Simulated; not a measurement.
# Amorphous C: valence band and core levels

How wide do site differences make the core lines of amorphous C?

Method: DFT, PBE, plane-wave PAW, scalar-relativistic; PAW set soft_1.

**1. The starting structure**

The cell holds 30 atoms: 30 C. Cell: a = 6.128 Å, b = 6.128 Å, c = 6.128 Å, α = 90.0°, β = 90.0°, γ = 90.0°. How the cell was made: glass; density 2.6 g/cm³; hottest run set to 3500 K; random start, relaxed, three short dynamics runs, relaxed.

**2. Relaxing the atoms**

Random starting positions are first pushed apart, with loose settings.

input.yaml

```yaml
crystal:
  lattice:
    - [6.1281413518, 0.0, 0.0]
    - [0.0, 6.1281413518, 0.0]
    - [0.0, 0.0, 6.1281413518]
  atoms:
    - { symbol: C, position: [0.5118216247, 0.9504636963, 0.1441596127] }
    - { symbol: C, position: [0.9486494471, 0.311831452, 0.423326449] }
    - { symbol: C, position: [0.0275591132, 0.7535131087, 0.5381433132] }
    - { symbol: C, position: [0.3297317165, 0.7884287034, 0.3031948293] }
    - { symbol: C, position: [0.4534978895, 0.1340416972, 0.4031129864] }
    - { symbol: C, position: [0.2034552407, 0.2623133404, 0.7503646726] }
    - { symbol: C, position: [0.280408758, 0.4851909744, 0.9807371998] }
    - { symbol: C, position: [0.276891204, 0.1606520088, 0.9699254132] }
    - { symbol: C, position: [0.5160685855, 0.1158656125, 0.6234897555] }
    - { symbol: C, position: [0.7766831143, 0.6130033011, 0.9172977048] }
    - { symbol: C, position: [0.0395928767, 0.5285892633, 0.4593358829] }
    - { symbol: C, position: [0.0623495791, 0.6413281691, 0.8526328385] }
    - { symbol: C, position: [0.5929410181, 0.2600974477, 0.839881521] }
    - { symbol: C, position: [0.5094958815, 0.5108888845, 0.7530302077] }
    - { symbol: C, position: [0.8612834962, 0.8765370964, 0.4719097194] }
    - { symbol: C, position: [0.2740483886, 0.0070918286, 0.6457208956] }
    - { symbol: C, position: [0.7199093835, 0.8355692165, 0.2818778274] }
    - { symbol: C, position: [0.8312748347, 0.0627179226, 0.8254878134] }
    - { symbol: C, position: [0.1645072665, 0.3751469965, 0.3167381666] }
    - { symbol: C, position: [0.6913370353, 0.1785718782, 0.3962561622] }
    - { symbol: C, position: [0.7252939381, 0.6538660111, 0.4312267488] }
    - { symbol: C, position: [0.3417947239, 0.5436692897, 0.1962968851] }
    - { symbol: C, position: [0.4209213946, 0.6649842464, 0.455928963] }
    - { symbol: C, position: [0.5865183268, 0.8396846036, 0.7264736103] }
    - { symbol: C, position: [0.3141338956, 0.3130478588, 0.5766997163] }
    - { symbol: C, position: [0.6896301554, 0.5003564307, 0.0770838085] }
    - { symbol: C, position: [0.4884492271, 0.2128309953, 0.1326962975] }
    - { symbol: C, position: [0.8412279927, 0.3900745519, 0.9746928129] }
    - { symbol: C, position: [0.9050025708, 0.0168272847, 0.3035089266] }
    - { symbol: C, position: [0.9990258823, 0.2621467962, 0.8490445219] }
kpoints:
  mp_grid: { grid: [1, 1, 1] }
scf:
  occupations: { method: fermi_dirac, width: 0.1 }
  n_extra_bands: 21
hamiltonian:
  xc: pbe
  pseudopotentials: { kind: paw, paw: { folder: soft_1 } }
output:
  forces: true
basis:
  ecutwfc: 320
relax:
  f_tol: 0.2
  max_steps: 25
```

The run is started by

```console
$ dft run input.yaml --threads 8 --pin off --max-ram 23552MiB --backend cpu --events-out ev --progress --plain --runs-dir out
```

Numbers of over 12 decimals in the logs are rounded to 6 here.

The program printed:

```text
Warning: basis.ecutwfc = 320 eV is below the records' recommended 420 eV, and the density's cutoff is lower with it unless basis.ecutrho_ratio is high enough to keep the records' density cutoff: compare with a run at a higher cutoff
scf.n_extra_bands = 21 over 60 filled bands (N_el = 120.0): the run solves 81 bands
Engine: dft, aarch64-unknown-linux-gnu
Pseudopotentials: kind: paw
Pseudopotential: C, paw, valence charge 4, recommended cutoff 420 eV (normal), soft_1/C.paw
Functional definition: PBE
  parameter kappa = 0.804
  parameter beta = 0.066725
  exchange = pbe_x(kappa = kappa, mu = beta*pi^2/3)
  correlation = pbe_c(beta = beta)
Crystal: 30 atoms, lattice volume = 230.137 Å³
Basis set: ecut = 320 eV, 2945 PW (Γ), exchange–correlation on 72×72×72 points (8 copies of the dense FFT grid, shifted against one another)
Bands: 81, of which v1, the nominal top of the filled ones, is band 60 counted from 1 (59 counted from 0)
Symmetry: 1 space group operations
Space group: P1 (ITA 1), of the structure as read, at distance tolerance 6.1e-5 Å
k-points: 1
Non-local potential: C, projectors of the file, l = 0: 2, l = 1: 2, l = 2: 1
PAW form: soft (Blöchl's): semilocal exchange-correlation on the pseudo side does not see the compensation charge
PAW one-centre angular grid: C, 110 points (default); XC on 64 Gauss nodes
Initial density: superposition of atomic densities (chi_scale 0.1, normalization cell)
Initial wavefunctions: pseudopotential atomic-orbital guess
Functional: x = pbe(κ = 0.804, μ = 0.219515), c = pbe(β = 0.066725)
SCF iter   1: F=—  HF=-7442.119532 eV  |F-HF|=—  |Δ(HF+E_count)|=         —  Δρ=1.06e-1  dr2=2.91e1  ethr=3.10e-3  ⟨swp⟩=5.0  Hψ=330  notcnv=0
preconditioner: auto → Resta (q_TF=auto, 2.448 Å⁻¹)  ε∞=6.9  [insulator: Δε(μ)=0.500 eV  Ē_g=11.026 eV  σ=0.100 eV  W_gap=0.85  n_scr=56 (ndim 8)  ℏωp=26.8 eV  f_vac=0.000  D(μ)=3.98/eV (n_scr^D=18)  ε∞_Penn≈6.9]
SCF iter   2: F=—  HF=-7436.717411 eV  |F-HF|=—  |Δ(HF+E_count)|=    5.40e0  Δρ=5.54e-2  dr2=7.51e0  ethr=3.10e-3  ⟨swp⟩=2.0  Hψ=173  notcnv=0  defer=1
SCF iter   3: F=—  HF=-7434.640536 eV  |F-HF|=—  |Δ(HF+E_count)|=    2.08e0  Δρ=1.11e-2  dr2=3.58e-1  ethr=3.10e-3  ⟨swp⟩=2.0  Hψ=160  notcnv=0  defer=1
SCF iter   4: F=—  HF=-7434.637202 eV  |F-HF|=—  |Δ(HF+E_count)|=   3.33e-3  Δρ=5.02e-3  dr2=6.64e-2  ethr=2.98e-4  ⟨swp⟩=3.0  Hψ=142  notcnv=0  defer=1
SCF iter   5: F=—  HF=-7434.635449 eV  |F-HF|=—  |Δ(HF+E_count)|=   1.75e-3  Δρ=1.32e-3  dr2=5.30e-3  ethr=5.54e-5  ⟨swp⟩=1.0  Hψ=80  notcnv=0  defer=1
SCF iter   6: F=—  HF=-7434.637896 eV  |F-HF|=—  |Δ(HF+E_count)|=   2.45e-3  Δρ=6.08e-4  dr2=1.14e-3  ethr=4.41e-6  ⟨swp⟩=2.0  Hψ=127  notcnv=0  defer=1
SCF iter   7: F=—  HF=-7434.638101 eV  |F-HF|=—  |Δ(HF+E_count)|=   2.05e-4  Δρ=1.51e-4  dr2=8.56e-5  ethr=9.49e-7  ⟨swp⟩=3.0  Hψ=159  notcnv=0  defer=1
[...]
relax step   2: F+E_penalty+E_count = -7446.15167460 eV  Δ(F+E_penalty+E_count) = -1.151e1 eV  max|allowed force component| = 6.800e0 eV/Å  Δτ_max = 0.1963 Å  (6 SCF iters, dr2 threshold 1.00e-4 eV, accepted)
relax step   5: F+E_penalty+E_count = -7470.54422766 eV  Δ(F+E_penalty+E_count) = -5.325e0 eV  max|allowed force component| = 5.342e0 eV/Å  Δτ_max = 0.1952 Å  (8 SCF iters, dr2 threshold 1.00e-4 eV, accepted)
relax step  10: F+E_penalty+E_count = -7485.38674825 eV  Δ(F+E_penalty+E_count) = -1.154e0 eV  max|allowed force component| = 1.514e0 eV/Å  Δτ_max = 0.1961 Å  (7 SCF iters, dr2 threshold 1.00e-4 eV, accepted)
relax step  15: F+E_penalty+E_count = -7487.50742358 eV  Δ(F+E_penalty+E_count) = -2.502e-1 eV  max|allowed force component| = 6.621e-1 eV/Å  Δτ_max = 0.1023 Å  (6 SCF iters, dr2 threshold 9.58e-5 eV, accepted)
relax step  20: F+E_penalty+E_count = -7489.93423274 eV  Δ(F+E_penalty+E_count) = -5.709e-1 eV  max|allowed force component| = 1.622e0 eV/Å  Δτ_max = 0.2000 Å  (7 SCF iters, dr2 threshold 1.00e-4 eV, accepted)
relax step  25: F+E_penalty+E_count = -7492.14415149 eV  Δ(F+E_penalty+E_count) = -3.257e-1 eV  max|allowed force component| = 7.688e-1 eV/Å  Δτ_max = 0.0736 Å  (10 SCF iters, accepted)
Step failed. What follows is not a result of the run: it is the report of the last solve that finished, which converged after 10 SCF iterations.
Free energy (F): -7492.144151 eV
Harris-Foulkes:  -7492.144151 eV  (|F-HF|=4.86e-9)
Internal energy: -7492.091640 eV  (E = F + TS)
E sigma→0 (E₀):  -7492.117896 eV
Entropy (-TS):   -0.052512 eV (-1.750 meV/atom)
Fermi energy:    8.683718 eV
--- Per-component energies (eV) ---
  E_band       = -37.221608
  E_kinetic    = 2682.948251
  E_local      = -3993.679443  (includes V_loc(G=0)·N_el)
  E_nonlocal   = 700.602854
  E_hartree    = 1275.098243
  E_xc         = -1418.274408
  E_vxc        = -1748.541395  (∫ρ·V_xc dr)
  E_paw        = -2997.058869  (= ΣΔE_a)
  E_vpaw       = -228.748306  (= ΣTr[D̂ρ^β])
  E_aug_tail   = 0.002119  (compensation charges beyond the density's cutoff)
  E_ewald      = -3741.730388
  E_smearing   = -0.052512  (= −TS)
  E_closure    = 0.000000  (closes the sum)
  Σ components = -7492.144151   (vs F -7492.144151, Δ=0.00e0)
--- Forces (eV/Å), atoms counted from 1 ---
  atom   1  C      0.10352359     0.26025157     0.27215340
  atom   2  C      0.20356046     0.73699949    -0.05570913
  atom   3  C     -0.24395660     0.25232819    -0.17197657
  atom   4  C      0.13838321    -0.51255271    -0.28867886
  atom   5  C      0.27345476    -0.28366505    -0.57104934
  atom   6  C      0.01736987    -0.12988458    -0.12259544
  atom   7  C     -0.24454087     0.09144678     0.54632302
  atom   8  C      0.48021948    -0.01896072     0.76880312
[...]
atom  27  C     -0.02976406     0.18547278     0.06802076
  atom  28  C     -0.54263647    -0.06042581    -0.09273697
  atom  29  C     -0.22168903    -0.06535452    -0.03599761
  atom  30  C      0.03035681     0.20970617     0.10105504
  max |Σ_I F_I| component: 8.48e-5 eV/Å
End of that report.
Error: geometry relaxation did not converge after 25 steps: max|allowed force component| = 7.69e-1 eV/Å (threshold 2.0e-1). Raise `relax.max_steps` over both its present limit and 25, loosen `relax.f_tol`, or start from a geometry closer to equilibrium. Where this run's directory can be resumed (`checkpoint.write`), a resume goes on for up to `relax.max_steps` more
```

Wall time 7.6 s (8 threads of Arm Neoverse V2, shared host); peak memory 0.3 GiB.

The run stopped before the relaxation met all its tests.

The program's message: “Error: geometry relaxation did not converge after 25 steps: max|allowed force component| = 7.69e-1 eV/Å (threshold 2.0e-1). Raise `relax.max_steps` over both its present limit and 25, loosen `relax.f_ …”

(Continued in part 2 of 7.)

[Logs are printed without paths, hosts, clocks, repeated set-up lines and the standing remarks that a program may print on its own settings, such as how far it seeks lower states.]

[Hosts, paths, dates, database ids (printed as entryN), source tags and the programs' standing remarks are cut or masked in the printed files.]

[Maps of the electrostatic potential energy from the program leave out the sawtooth potential of an applied field or a dipole correction, so their vacuum need not be flat; work functions include it.]
